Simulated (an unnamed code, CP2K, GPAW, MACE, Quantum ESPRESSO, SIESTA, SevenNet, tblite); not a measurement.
## tblite runs on coherent Mg-rich inclusion in Li2O (96 atoms)

Wanted: tblite inputs and outputs for coherent Mg-rich inclusion in Li2O (96 atoms), checked against a plane-wave reference.

Method: the method is named at each step, in tblite 0.8.0.

**1. Set-up**

The cell holds 96 atoms: 32 O, 56 Li and 8 Mg. Its edges and angles: a = 9.220 Å, b = 9.220 Å, c = 9.220 Å, α = 90.0°, β = 90.0°, γ = 90.0°. It derives from Li2O (fluorite-type), repeated 2×2×2. Antifluorite-type Li2O (a = 4.61 Å), 2 x 2 x 2 conventional cells, Li replaced by Mg within 3.22 Å of the centre; not relaxed, displaced by a Gaussian of 0.02 Å. Then every atom was moved at random, 0.03 Å r.m.s. a Cartesian component. Nearest the centre at fractional (0.515, 0.517, 0.522): O85 at 0.33 Å, Mg86 at 1.65 Å, Mg42 at 1.87 Å, Mg69 at 1.88 Å, Mg84 at 1.97 Å, Mg23 at 2.08 Å, Mg53 at 2.15 Å, Mg32 at 2.16 Å.

The yardstick, on the same geometry:

| Property | Result |
| --- | --- |
| method | Kohn-Sham DFT, PBE, PAW, plane waves (unnamed code); cutoff 420 eV, Γ point, fermi-dirac smearing of 0.05 eV; PAW set soft_2 |
| r.m.s. force component | 0.7373 eV/Å |
| longest force | 3.914 eV/Å |
| pressure | 12.73 GPa |
| spacing of highest filled and lowest empty level | 0.3229 eV |
| SCF cycles | 9 |
| time | 11 s on 4 threads of Arm Neoverse V1, shared host |
| CPU time | 40 s |

**2. GFN1-xTB**

Method: GFN1-xTB tight binding, diagonalisation.

run.py

```python
import numpy as np
from ase.io import read
from tblite.ase import TBLite

atoms = read("structure.xyz")
atoms.calc = TBLite(method="GFN1-xTB", electronic_temperature=580, accuracy=1.0, max_iterations=250, mixer_damping=0.1, verbosity=1)
energy = atoms.get_potential_energy()
forces = atoms.get_forces()
print(f"energy {energy:.6f} eV")
print("forces (eV/A)")
for i, (a, f) in enumerate(zip(atoms, forces)):
    print(f"{i:4d} {a.symbol:2s} {f[0]:10.5f} {f[1]:10.5f} {f[2]:10.5f}")
stress = -atoms.get_stress(voigt=False) * 160.21766
print("stress (GPa, compression positive)")
for row in stress:
    print(" ".join(f"{x:10.4f}" for x in row))
print("charges (e)")
print(np.array2string(atoms.get_charges(), precision=4, suppress_small=True, max_line_width=110, threshold=100000))
```

structure.xyz

```xyz
96
Lattice="9.22000 0.00000 0.00000 0.00000 9.22000 0.00000 0.00000 0.00000 9.22000" Properties=species:S:1:pos:R:3 pbc="T T T"
O 9.21834 0.04195 0.01116
Li 1.09773 1.18385 1.13738
Mg 3.50849 3.43427 3.48055
O 0.02831 2.30039 2.32630
Li 1.14872 3.57220 3.48691
Li 3.41527 1.14254 1.13139
O 2.27015 0.01512 2.29099
Li 3.49632 1.18394 3.44588
Li 1.19076 3.50369 1.17223
O 2.27172 2.30030 0.05477
Li 3.43703 3.47207 1.07422
Li 1.22506 1.17684 3.41647
O 0.00028 9.12273 4.67657
Li 1.16670 1.15351 5.77651
Li 3.43297 3.47880 7.98092
O 9.21410 2.25991 6.94377
Li 1.15471 3.40209 8.07985
Li 3.43233 1.13646 5.74314
O 2.29080 9.17777 6.93648
Li 3.48746 1.09976 8.04113
Li 1.17546 3.52222 5.76047
O 2.38687 2.28527 4.55182
Mg 3.42302 3.49576 5.80113
Li 1.16661 1.23456 8.08253
O 0.00129 4.57496 0.02489
Li 1.08741 5.80795 1.17933
Li 3.42163 8.10871 3.50332
O 9.16643 6.90855 2.26148
Li 1.10788 8.12402 3.44985
Li 3.38171 5.74277 1.12761
O 2.34640 4.53117 2.35184
Mg 3.46902 5.81487 3.42256
Li 1.15895 8.04307 1.08289
O 2.34584 6.92284 9.21862
Li 3.44146 8.04795 1.23262
Li 1.16559 5.73244 3.43666
O 9.18708 4.67076 4.61913
Li 1.14559 5.77172 5.75761
Li 3.45040 8.07405 8.03154
O 0.05716 6.87425 6.92330
Li 1.13563 8.03080 8.06390
Mg 3.44680 5.73945 5.74738
O 2.26683 4.58686 6.92689
Li 3.41702 5.75844 8.09092
Li 1.15379 8.02324 5.76379
O 2.29836 6.97484 4.59313
Li 3.53191 8.07617 5.72230
Li 1.12032 5.81072 8.08714
O 4.54408 0.00074 9.16486
Li 5.78066 1.09653 1.17786
Li 8.03228 3.50295 3.44570
O 4.68367 2.28269 2.28029
Mg 5.74249 3.44164 3.43795
Li 8.03366 1.13535 1.12281
O 6.89462 0.01789 2.28103
Li 8.09488 1.15508 3.42274
[... 36 atom lines left out ...]
Li 5.72627 7.96599 5.79265
O 6.96967 6.93040 4.65416
Li 8.05118 8.10945 5.71741
Li 5.72728 5.77910 8.10493
```

The run is started by

```console
$ OMP_NUM_THREADS=1 python run.py > output.txt
```

Log:

```text
------------------------------------------------------------
  cycle        total energy    energy error   density error
------------------------------------------------------------
      1     -159.6558446016  -1.6035406E+02   9.7539503E-01
      2     -166.0045246754  -6.3486801E+00   8.4221932E-01
      3     -160.4648437083   5.5396810E+00   5.8200983E-01
      4     -162.1483369937  -1.6834933E+00   5.6136957E-01
      5     -169.7164291316  -7.5680921E+00   4.6592987E-01
      6     -175.4813582489  -5.7649291E+00   1.7230673E-01
      7     -173.5225867112   1.9587715E+00   2.8650402E-01
      8     -176.3930142644  -2.8704276E+00   5.5695148E-02
      9     -176.4898988205  -9.6884556E-02   1.9286562E-02
     10     -176.4635765366   2.6322284E-02   2.8675911E-02
     11     -176.4988941526  -3.5317616E-02   7.6023310E-03
     12     -176.4961909106   2.7032420E-03   9.7482975E-03
     13     -176.4986597429  -2.4688323E-03   6.0763470E-03
     14     -176.5002887396  -1.6289967E-03   2.6828789E-03
     15     -176.5002159479   7.2791711E-05   2.7166988E-03
     16     -176.5005858502  -3.6990233E-04   3.5593387E-04
     17     -176.5005900457  -4.1954995E-06   2.0474757E-04
     18     -176.5005883307   1.7150326E-06   2.8351971E-04
     19     -176.5005868415   1.4891473E-06   3.2823221E-04
     20     -176.5005893843  -2.5428180E-06   2.1005579E-04
     21     -176.5005908138  -1.4294868E-06   7.4195992E-05
     22     -176.5005910353  -2.2150689E-07   3.2175397E-05
     23     -176.5005910708  -3.5443520E-08   1.1491498E-05
------------------------------------------------------------
energy -4802.825717 eV
forces (eV/A)
   0 O    -0.07943   -0.16903   -0.07993
   1 Li    0.01405   -0.12652    0.03328
   2 Mg   -3.99104   -1.57590   -2.88787
   3 O    -0.13765    0.19564    0.12106
   4 Li   -1.01095   -0.76147   -0.13440
   5 Li    0.00786   -0.10579   -0.14778
   6 O     0.21213   -0.08309    0.12821
   7 Li   -0.12461   -1.57212   -0.22091
   8 Li   -0.33124   -0.21907   -0.07401
   9 O     0.21488    0.19206   -0.14841
  10 Li    0.07602   -0.26538   -0.64566
  11 Li   -0.29061    0.09798    0.08362
  12 O    -0.00791    0.43466   -0.29140
  13 Li   -0.32202   -0.19202   -0.02368
  14 Li   -0.14838   -0.38516    2.22495
  15 O     0.00563    0.27692   -0.27814
  16 Li   -0.20852    0.43454    0.15900
  17 Li    0.10819   -0.82811    0.11178
  18 O     0.10646    0.16476   -0.21325
  19 Li   -0.14515    0.12082    0.16285
  20 Li   -1.63365   -0.38926    0.10753
  21 O    -0.29965    0.02558    0.09853
  22 Mg   -2.06331   -4.22057    1.41626
  23 Li   -0.00620   -0.70812    0.00060
[...]
88 Li    0.18813    0.07282    0.11089
  89 Li    0.95268   -0.12995    0.53019
  90 O     0.08746    0.28508    0.28964
  91 Li   -0.32319    0.27894   -0.16761
  92 Li    0.57206    2.20076    0.20403
  93 O    -0.42855   -0.11984   -0.13259
  94 Li    0.12866   -0.05747    0.12661
  95 Li    0.30194    0.12483    0.81148
stress (GPa, compression positive)
   44.7507    -0.0031    -0.2006
   -0.0031    44.1584     0.0278
   -0.2006     0.0278    43.3579
charges (e)
[-0.5964  0.3139  0.7275 -0.5859  0.2208  0.3057 -0.5888  0.2227  0.3117 -0.5885  0.2322  0.2972 -0.5861
  0.2877  0.1737 -0.5848  0.3018  0.2231 -0.5922  0.3066  0.1862 -0.6859  0.6656  0.3034 -0.5871  0.2811
  0.2089 -0.5875  0.3047  0.2126 -0.684   0.6979  0.2924 -0.5882  0.2982  0.2043 -0.6     0.2249  0.3252
 -0.589   0.3016  0.6767 -0.6862  0.2177  0.3228 -0.6815  0.2346  0.3004 -0.589   0.3007  0.2152 -0.6783
  0.7162  0.2912 -0.5865  0.2827  0.2388 -0.5909  0.3028  0.2258 -0.6079  0.2492  0.3033 -0.6815  0.221
  0.2987 -0.5895  0.301   0.7175 -0.6828  0.2344  0.3065 -0.6053  0.2256  0.3029 -0.6853  0.1962  0.3036
 -0.6849  0.2186  0.3022 -0.5868  0.2964  0.6845 -1.031   0.6871  0.2829 -0.6843  0.2964  0.2484 -0.6872
  0.2863  0.2074 -0.6789  0.3205  0.2142]
```

Banners, paths, timers and routine set-up lines are dropped from the logs unmarked, and long logs keep their key lines alone; longer cuts are marked.

Numbers from this run, and their distance from the reference:

- r.m.s. force component: 0.9574 eV/Å
- r.m.s. difference of force components: 354.9 meV/Å
- longest difference of force vectors: 2167 meV/Å
- force difference over r.m.s. force: 48.14 %
- slope of forces against the reference's: 1.227
- correlation of force components: 0.9451
- pressure: 44.09 GPa
- pressure difference: 31.36 GPa

Length of the force difference by element (eV/Å):

```
element  atoms  mean  most
     Li     56  0.30  0.86
     Mg      8   1.5   2.2
      O     32  0.48   1.3
```

A closer look about the centre named in the set-up: 9 atoms, nearest first, numbered in the order of the input, with positions taken from that point.

```
atom      x      y      z  distance (Å)  bonds  Mulliken charge (e)     Fx     Fy  Fz (eV/Å)
 O85  -0.14  -0.16  -0.26          0.33      8                -1.03   0.00  -0.10       0.07
Mg86   0.94   1.01   0.91          1.65      4                 0.69   4.32   2.22       2.81
Mg42  -1.30   0.97   0.93          1.87      4                 0.68  -4.28   3.61       2.35
Mg69   0.99  -1.27   0.97          1.88      4                 0.72   2.62  -3.69       1.80
Mg84   0.99   0.99  -1.39          1.97      4                 0.68   3.30   2.37      -1.91
Mg23  -1.32  -1.27   0.99          2.08      4                 0.67  -2.06  -4.22       1.42
Mg53   1.00  -1.32  -1.38          2.15      4                 0.72   4.10  -2.27      -2.11
Mg32  -1.28   1.05  -1.39          2.16      4                 0.70  -3.20   1.77      -2.28
 Mg3  -1.24  -1.33  -1.33          2.25      4                 0.73  -3.99  -1.58      -2.89
```

Atoms are counted from 1 here, from 0 in the log.

Forces lie 48 % from the reference's.

The difference per atom is largest on Mg (1.5 eV/Å on average, against 0.48 on O).

**3. What came out**

```
force difference from the reference : tblite GFN1-xTB, 48 %
```

**Reading.** Tight binding differs by 48 % (tblite GFN1-xTB); it is another model, with fitted parameters of its own, and the xTB methods hold dispersion. Its pressure misses by +31.4 GPa. Periodic xTB results under one method name differ between programs and library versions. The reference's pressure of 13 GPa says that the cell would expand at this level of theory. The electronic-structure runs sample only Γ, in a cell whose shortest periodic width is 9 Å.

[Also dropped from logs without a mark: logging warnings of Python, and SIESTA's first energy breakdown and zero terms.]

[Logs are printed without paths, hosts, clocks, repeated set-up lines and the standing remarks that a program may print on its own settings, such as how far it seeks lower states.]

[Hosts, paths, dates, database ids (printed as entryN), source tags and the programs' standing remarks are cut or masked in the printed files.]

[This study's Quantum ESPRESSO runs used version 7.5.]
